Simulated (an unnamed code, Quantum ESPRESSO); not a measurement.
# STM maps of silicene, 3×3 cell, one Si vacancy, part 2 of 5

Wanted: constant-height and constant-current maps of silicene, 3×3 cell, one Si vacancy.

Quantum ESPRESSO 7.5; plane-wave DFT, PBE, GBRV ultrasoft pseudopotentials; geometry and cross-check by the unnamed code with PAW datasets.

So far. Step 2 (Relaxation with the unnamed code): The relaxation lowers the energy by 25 meV an atom.

## (3) Self-consistent run

The faces differ, yet the run goes without a dipole correction: the window maps sit close to the surface, but its vacuum levels are no clean work functions.

Level of this step: plane-wave DFT, PBE, GBRV ultrasoft pseudopotentials (Quantum ESPRESSO 7.5).

File scf.in:

```
&control
  prefix = 'scf'
  outdir = './out'
  pseudo_dir = './pseudo'
  calculation = 'scf'
  tprnfor = .true.
/
&system
  ibrav = 0
  nat = 17
  ntyp = 1
  ecutwfc = 40
  ecutrho = 200
  occupations = 'smearing'
  smearing = 'gaussian'
  degauss = 0.01
  nspin = 2
  starting_magnetization(1) = 0.17
/
&electrons
  conv_thr = 1e-07
  mixing_beta = 0.4
  electron_maxstep = 120
  mixing_mode = 'local-TF'
/
ATOMIC_SPECIES
  Si  28.0850  si_pbe_v1.uspp.F.UPF
CELL_PARAMETERS angstrom
  11.61000000000000 0.00000000000000 0.00000000000000
  -5.80500000000000 10.05455493790000 0.00000000000000
  0.00000000000000 0.00000000000000 15.45000000000000
ATOMIC_POSITIONS crystal
  Si  0.206312511616 0.127020741273 0.487836378141
  Si  0.206312878856 0.412625498823 0.487836521143
  Si  0.220113476617 0.776723483326 0.486662437569
  Si  0.556609963125 0.113219957675 0.486662382164
  Si  0.551383312190 0.442358337731 0.495947090983
  Si  0.556609960121 0.776723504595 0.486662326748
  Si  0.920708078468 0.127020543947 0.487836430467
  Si  0.890975053849 0.442358280065 0.495947079521
  Si  0.890974892274 0.781949821516 0.495947125959
  Si  0.118025174797 0.550250574727 0.510044221772
  Si  0.118024967748 0.901107802091 0.510044358633
  Si  0.432225440534 0.215308304420 0.510044354238
  Si  0.432225562414 0.550250678948 0.510044279823
  Si  0.444444443145 0.888888939072 0.504904892640
  Si  0.783082788118 0.215308239815 0.510044343420
  Si  0.777777725393 0.555555428728 0.508928264149
  Si  0.783082659634 0.901107641049 0.510044405830
K_POINTS automatic
  3 3 1 0 0 0
```

Command:

```sh
OMP_NUM_THREADS=1 mpirun -n 4 pw.x -nk 1 -in scf.in > scf.out
```

What it wrote:

```text
Program PWSCF v.7.5 starts
[citation notice left out]

     Parallel version (MPI & OpenMP), running on       4 processor cores
     Number of MPI processes:                 4
     Threads/MPI process:                     1

     MPI processes distributed on     1 nodes
[...]
Current dimensions of program PWSCF are:
     Max number of different atomic species (ntypx) = 10
     Max number of k-points (npk) =  40000
     Max angular momentum in pseudopotentials (lmaxx) =  4
     Message from routine setup:
     using ibrav=0 with symmetry is DISCOURAGED, use correct ibrav instead

     R & G space division:  proc/nbgrp/npool/nimage =       4
     Subspace diagonalization in iterative solution of the eigenvalue problem:
     a serial algorithm will be used

     Parallelization info
     --------------------
     sticks:   dense  smooth     PW     G-vecs:    dense   smooth      PW
     Min        1661    1329    353               145408   104017   14241
     Max        1663    1330    355               145411   104022   14242
     Sum        6649    5317   1417               581639   416073   56965

     Using Slab Decomposition

     bravais-lattice index     =            0
     lattice parameter (alat)  =      21.9397  a.u.
     unit-cell volume          =   12170.8289 (a.u.)^3
     number of atoms/cell      =           17
     number of atomic types    =            1
     number of electrons       =        68.00
     number of Kohn-Sham states=           41
     kinetic-energy cutoff     =      40.0000  Ry
     charge density cutoff     =     200.0000  Ry
     scf convergence threshold =      1.0E-07
     mixing beta               =       0.4000
     number of iterations used =            8  local-TF  mixing
     Exchange-correlation= SLA  PW   PBE  PBE
                           (   1   4   3   4   0   0   0)

     celldm(1)=  21.939720  celldm(2)=   0.000000  celldm(3)=   0.000000
     celldm(4)=   0.000000  celldm(5)=   0.000000  celldm(6)=   0.000000

     crystal axes: (cart. coord. in units of alat)
               a(1) = (   1.000000   0.000000   0.000000 )
               a(2) = (  -0.500000   0.866025   0.000000 )
               a(3) = (   0.000000   0.000000   1.330749 )

     reciprocal axes: (cart. coord. in units 2 pi/alat)
               b(1) = (  1.000000  0.577350 -0.000000 )
               b(2) = (  0.000000  1.154701  0.000000 )
               b(3) = (  0.000000 -0.000000  0.751456 )

     PseudoPot. # 1 for Si read from file:
     ./pseudo/si_pbe_v1.uspp.F.UPF
     Pseudo is Ultrasoft + core correction, Zval =  4.0
     Generated by new atomic code, or converted to UPF format
     Using radial grid of  899 points,  6 beta functions with:
                l(1) =   0
                l(2) =   0
                l(3) =   1
                l(4) =   1
                l(5) =   2
                l(6) =   2
     Q(r) pseudized with  8 coefficients,  rinner =    0.900   0.900   0.900
                                                       0.900   0.900

     atomic species   valence    mass     pseudopotential
     Si                4.00    28.08500     Si( 1.00)

     Starting magnetic structure
     atomic species   magnetization
     Si              0.170

      6 Sym. Ops. (no inversion) found ( 4 have fractional translation)

   Cartesian axes

     site n.     atom                  positions (alat units)
         1        Si     tau(   1) = (   0.1428021   0.1100032   0.6491879  )
         2        Si     tau(   2) = (   0.0000001   0.3573442   0.6491881  )
         3        Si     tau(   3) = (  -0.1682483   0.6726623   0.6476257  )
         4        Si     tau(   4) = (   0.5000000   0.0980514   0.6476257  )
         5        Si     tau(   5) = (   0.3302041   0.3830936   0.6599813  )
         6        Si     tau(   6) = (   0.1682482   0.6726623   0.6476256  )
         7        Si     tau(   7) = (   0.8571978   0.1100030   0.6491880  )
         8        Si     tau(   8) = (   0.6697959   0.3830935   0.6599813  )
         9        Si     tau(   9) = (   0.5000000   0.6771884   0.6599813  )
        10        Si     tau(  10) = (  -0.1571001   0.4765310   0.6787410  )
        11        Si     tau(  11) = (  -0.3325289   0.7803822   0.6787412  )
        12        Si     tau(  12) = (   0.3245713   0.1864625   0.6787412  )
        13        Si     tau(  13) = (   0.1571002   0.4765311   0.6787411  )
        14        Si     tau(  14) = (  -0.0000000   0.7698004   0.6719019  )
        15        Si     tau(  15) = (   0.6754287   0.1864624   0.6787412  )
        16        Si     tau(  16) = (   0.5000000   0.4811251   0.6772560  )
        17        Si     tau(  17) = (   0.3325288   0.7803821   0.6787413  )

     number of k points=     3  Gaussian smearing, width (Ry)=  0.0100
                       cart. coord. in units 2pi/alat
        k(    1) = (   0.0000000   0.0000000   0.0000000), wk =   0.1111111
        k(    2) = (   0.0000000   0.3849002   0.0000000), wk =   0.6666667
        k(    3) = (   0.3333333   0.5773503   0.0000000), wk =   0.2222222

     Dense  grid:   581639 G-vectors     FFT dimensions: ( 108, 108, 135)

     Smooth grid:   416073 G-vectors     FFT dimensions: (  90,  90, 120)

     Generating pointlists ...
     new r_m :   0.0808 (alat units)  1.7719 (a.u.) for type    1

     Initial potential from superposition of free atoms

     starting charge      67.9886, renormalised to      68.0000

     negative rho (up, down):  2.673E-03 1.896E-03
     Starting wfcs are   68 randomized atomic wfcs

     Self-consistent Calculation

     iteration #  1     ecut=    40.00 Ry     beta= 0.40
     Davidson diagonalization with overlap
     ethr =  1.00E-02,  avg # of iterations =  2.2

     Threshold (ethr) on eigenvalues was too large:
     Diagonalizing with lowered threshold

     Davidson diagonalization with overlap
     ethr =  7.16E-04,  avg # of iterations =  1.5

     negative rho (up, down):  7.595E-04 4.268E-04

     total energy              =    -162.14262272 Ry
     estimated scf accuracy    <       0.53496354 Ry

     total magnetization       =     2.50 Bohr mag/cell
     absolute magnetization    =     2.52 Bohr mag/cell

     iteration #  2     ecut=    40.00 Ry     beta= 0.40
[...]
total energy              =    -162.11291928 Ry
     estimated scf accuracy    <       0.00003804 Ry

     total magnetization       =    -0.00 Bohr mag/cell
     absolute magnetization    =     0.02 Bohr mag/cell

     iteration # 11     ecut=    40.00 Ry     beta= 0.40
[...]
negative rho (up, down):  2.826E-03 2.823E-03

[...]
total energy              =    -162.11292959 Ry
     estimated scf accuracy    <       0.00000234 Ry

     total magnetization       =     0.00 Bohr mag/cell
     absolute magnetization    =     0.01 Bohr mag/cell

     iteration # 12     ecut=    40.00 Ry     beta= 0.40
[...]
negative rho (up, down):  2.929E-03 2.925E-03

[...]
total energy              =    -162.11293199 Ry
     estimated scf accuracy    <       0.00000090 Ry

     total magnetization       =     0.00 Bohr mag/cell
     absolute magnetization    =     0.00 Bohr mag/cell

     iteration # 13     ecut=    40.00 Ry     beta= 0.40
[...]
negative rho (up, down):  2.948E-03 2.946E-03

[...]
total energy              =    -162.11293234 Ry
     estimated scf accuracy    <       0.00000012 Ry

     total magnetization       =     0.00 Bohr mag/cell
     absolute magnetization    =     0.00 Bohr mag/cell

     iteration # 14     ecut=    40.00 Ry     beta= 0.40
[...]
negative rho (up, down):  2.963E-03 2.963E-03

     Magnetic moment per site  (integrated on atomic sphere of radius R)
     atom   1 (R=0.081)  charge=  1.5336  magn= -0.0000
     atom   2 (R=0.081)  charge=  1.5336  magn= -0.0000
     atom   3 (R=0.081)  charge=  1.6099  magn= -0.0000
     atom   4 (R=0.081)  charge=  1.6099  magn= -0.0000
     atom   5 (R=0.081)  charge=  1.6153  magn=  0.0000
     atom   6 (R=0.081)  charge=  1.6099  magn= -0.0000
     atom   7 (R=0.081)  charge=  1.5336  magn= -0.0000
     atom   8 (R=0.081)  charge=  1.6153  magn=  0.0000
     atom   9 (R=0.081)  charge=  1.6153  magn=  0.0000
     atom  10 (R=0.081)  charge=  1.6073  magn=  0.0000
     atom  11 (R=0.081)  charge=  1.6073  magn=  0.0000
     atom  12 (R=0.081)  charge=  1.6073  magn=  0.0000
     atom  13 (R=0.081)  charge=  1.6073  magn=  0.0000
     atom  14 (R=0.081)  charge=  1.6335  magn=  0.0000
     atom  15 (R=0.081)  charge=  1.6073  magn=  0.0000
     atom  16 (R=0.081)  charge=  1.6225  magn= -0.0000
     atom  17 (R=0.081)  charge=  1.6073  magn=  0.0000

[...]
End of self-consistent calculation

 ------ SPIN UP ------------

          k = 0.0000 0.0000 0.0000 ( 52007 PWs)   bands (ev):

   -13.3914 -12.3279 -12.2626 -12.2626 -12.1205 -12.1205 -11.4708 -10.2062
   -10.1676 -10.1676  -9.3818  -8.1316  -8.1267  -8.1267  -7.8294  -7.8294
    -6.7909  -6.7909  -5.9468  -5.2621  -4.9877  -4.8319  -4.8319  -4.5923
    -4.2820  -4.2820  -4.2627  -4.1802  -4.1802  -4.0936  -4.0936  -3.5617
    -2.5840  -2.5840  -2.2980  -2.1757  -2.1756  -1.7117  -1.1257  -1.1255
    -1.1083

          k = 0.0000 0.3849 0.0000 ( 52016 PWs)   bands (ev):

   -13.2637 -12.8363 -12.4601 -12.3141 -11.6851 -11.5906 -11.2475 -10.9709
   -10.4312  -9.4467  -9.3916  -9.0190  -8.7266  -8.0737  -7.2781  -6.7792
    -6.4510  -6.4188  -5.5983  -5.4973  -5.3988  -5.1064  -5.0577  -4.7890
    -4.7593  -4.7478  -4.4464  -4.3022  -4.1674  -3.7141  -3.6495  -3.4633
    -3.1782  -3.0675  -2.6459  -2.5895  -1.5875  -1.5150  -1.2780  -1.2233
    -0.9408

          k = 0.3333 0.5774 0.0000 ( 52026 PWs)   bands (ev):

   -13.0748 -13.0323 -12.7511 -11.9158 -11.7454 -11.5427 -11.1280 -11.0618
   -10.4426  -9.7020  -9.4154  -9.1702  -8.4267  -8.2497  -7.3350  -6.0754
    -6.0631  -6.0290  -5.8058  -5.7939  -5.6265  -5.2370  -5.1275  -4.9826
    -4.8824  -4.8468  -4.6650  -4.3609  -3.8849  -3.8186  -3.6197  -3.5813
    -3.1926  -3.0300  -2.9956  -2.6077  -1.7666  -1.5710  -1.3663  -0.6988
    -0.5789

 ------ SPIN DOWN ----------

          k = 0.0000 0.0000 0.0000 ( 52007 PWs)   bands (ev):

   -13.3913 -12.3278 -12.2625 -12.2625 -12.1205 -12.1204 -11.4708 -10.2061
   -10.1676 -10.1676  -9.3817  -8.1316  -8.1266  -8.1266  -7.8294  -7.8294
    -6.7909  -6.7909  -5.9466  -5.2620  -4.9877  -4.8319  -4.8319  -4.5922
    -4.2819  -4.2819  -4.2628  -4.1802  -4.1802  -4.0935  -4.0935  -3.5619
    -2.5838  -2.5838  -2.2978  -2.1758  -2.1758  -1.7118  -1.1262  -1.1260
    -1.1085

          k = 0.0000 0.3849 0.0000 ( 52016 PWs)   bands (ev):

   -13.2636 -12.8362 -12.4600 -12.3141 -11.6850 -11.5906 -11.2475 -10.9709
   -10.4312  -9.4466  -9.3916  -9.0189  -8.7266  -8.0736  -7.2780  -6.7791
    -6.4510  -6.4188  -5.5982  -5.4973  -5.3988  -5.1063  -5.0577  -4.7889
    -4.7593  -4.7477  -4.4464  -4.3022  -4.1673  -3.7141  -3.6495  -3.4632
    -3.1782  -3.0674  -2.6457  -2.5896  -1.5875  -1.5151  -1.2781  -1.2234
    -0.9408

          k = 0.3333 0.5774 0.0000 ( 52026 PWs)   bands (ev):

   -13.0747 -13.0323 -12.7510 -11.9157 -11.7454 -11.5426 -11.1280 -11.0618
   -10.4425  -9.7020  -9.4154  -9.1702  -8.4267  -8.2497  -7.3349  -6.0754
    -6.0630  -6.0290  -5.8058  -5.7938  -5.6264  -5.2369  -5.1274  -4.9826
    -4.8823  -4.8468  -4.6650  -4.3608  -3.8848  -3.8187  -3.6195  -3.5813
    -3.1926  -3.0300  -2.9954  -2.6077  -1.7667  -1.5711  -1.3662  -0.6987
    -0.5790

     the Fermi energy is    -2.8371 ev

!    total energy              =    -162.11293250 Ry
     estimated scf accuracy    <       0.00000004 Ry
     smearing contrib. (-TS)   =      -0.00148408 Ry
     internal energy E=F+TS    =    -162.11144843 Ry

     The total energy is F=E-TS. E is the sum of the following terms:
     one-electron contribution =    -457.82636869 Ry
     hartree contribution      =     237.67928072 Ry
     xc contribution           =     -71.36706407 Ry
     ewald contribution        =     129.40270361 Ry

     total magnetization       =     0.00 Bohr mag/cell
     absolute magnetization    =     0.00 Bohr mag/cell

     convergence has been achieved in  14 iterations

     negative rho (up, down):  2.963E-03 2.963E-03

     Forces acting on atoms (cartesian axes, Ry/au):

     atom    1 type  1   force =     0.00032959   -0.00019029    0.00003430
     atom    2 type  1   force =     0.00000000    0.00038057    0.00003430
     atom    3 type  1   force =    -0.00020097   -0.00011603    0.00018789
     atom    4 type  1   force =     0.00000000    0.00023206    0.00018789
     atom    5 type  1   force =    -0.00000263   -0.00000152    0.00025695
     atom    6 type  1   force =     0.00020097   -0.00011603    0.00018789
     atom    7 type  1   force =    -0.00032959   -0.00019029    0.00003430
     atom    8 type  1   force =     0.00000263   -0.00000152    0.00025695
     atom    9 type  1   force =     0.00000000    0.00000303    0.00025695
     atom   10 type  1   force =    -0.00024063    0.00006580   -0.00016741
     atom   11 type  1   force =    -0.00006333   -0.00024129   -0.00016741
     atom   12 type  1   force =     0.00017730    0.00017549   -0.00016741
     atom   13 type  1   force =     0.00024063    0.00006580   -0.00016741
     atom   14 type  1   force =     0.00000000    0.00000000   -0.00010070
     atom   15 type  1   force =    -0.00017730    0.00017549   -0.00016741
     atom   16 type  1   force =     0.00000000    0.00000000   -0.00033227
     atom   17 type  1   force =     0.00006333   -0.00024129   -0.00016741

     Total force =     0.001251     Total SCF correction =     0.000155
     SCF correction compared to forces is large: reduce conv_thr to get better values

[...]
=------------------------------------------------------------------------------=
   JOB DONE.
=------------------------------------------------------------------------------=
```

Read from the output:

```
free energy             : -2205.6588 eV
energy at zero smearing : -2205.6487 eV
Fermi energy            : -2.837 eV
```

## (4) Electrostatic potential

The electrostatic potential (plot_num = 11) is written and averaged over planes.

File pot.in:

```
&inputpp
  prefix = 'scf'
  outdir = './out'
  filplot = 'pot.dat'
  plot_num = 11
/
```

Command:

```sh
OMP_NUM_THREADS=1 mpirun -n 4 pp.x -in pot.in > pot.out
```

What it wrote:

```text
[banner, memory and clock lines left out]
Program POST-PROC v.7.5 starts

          URL

     ./out/scf.save/

     IMPORTANT: XC functional enforced from input :
     Exchange-correlation= PBE
                           (   1   4   3   4   0   0   0)
     Any further DFT definition will be discarded
     Please, verify this is what you really want

     negative rho (up, down):  2.963E-03 2.963E-03

     Calling punch_plot, plot_num =  11
     Writing data to file  pot.dat
     Message from routine chdens:
     namelist plot not found or invalid, exiting
```

This step gave:

- slope of the potential above: -0.001030 eV/Å
- upper vacuum line continued to the top atoms, over the Fermi level: 4.955 eV
- slope of the potential below: -0.001200 eV/Å
- lower vacuum line continued to the bottom atoms, over the Fermi level: 4.938 eV

Electrostatic potential energy of an electron; zero at the Fermi level. Table of potential energy, planar mean by z:

```csv
z (Å),"potential energy, planar mean (eV)"
0.0,4.95
0.5,4.95
1.0,4.95
1.5,4.95
2.0,4.94
2.5,4.94
3.0,4.94
3.5,4.94
4.0,4.94
4.5,4.93
5.0,4.90
5.5,4.76
6.0,4.26
6.5,2.41
7.0,-3.62
7.5,-12.8
8.0,-11.8
8.5,-2.31
9.0,2.86
9.5,4.40
10.0,4.80
10.5,4.91
11.0,4.94
11.5,4.95
12.0,4.95
12.5,4.95
13.0,4.95
13.5,4.95
14.0,4.95
14.5,4.95
15.0,4.95
```

The vacuum is flat to 1.2 meV/Å, so its level is well defined. Inside the slab the curve depends on the local part of the pseudopotentials; only the vacuum level has a meaning of its own.

(Continued in part 3 of 5.)

[Logs are printed without paths, hosts, clocks, repeated set-up lines and the standing remarks that a program may print on its own settings, such as how far it seeks lower states.]

[Hosts, paths, dates, database ids (printed as entryN), source tags and the programs' standing remarks are cut or masked in the printed files.]

[Maps of the electrostatic potential energy from the unnamed code leave out the sawtooth potential of an applied field or a dipole correction, so their vacuum need not be flat; planar profiles and work functions include it.]
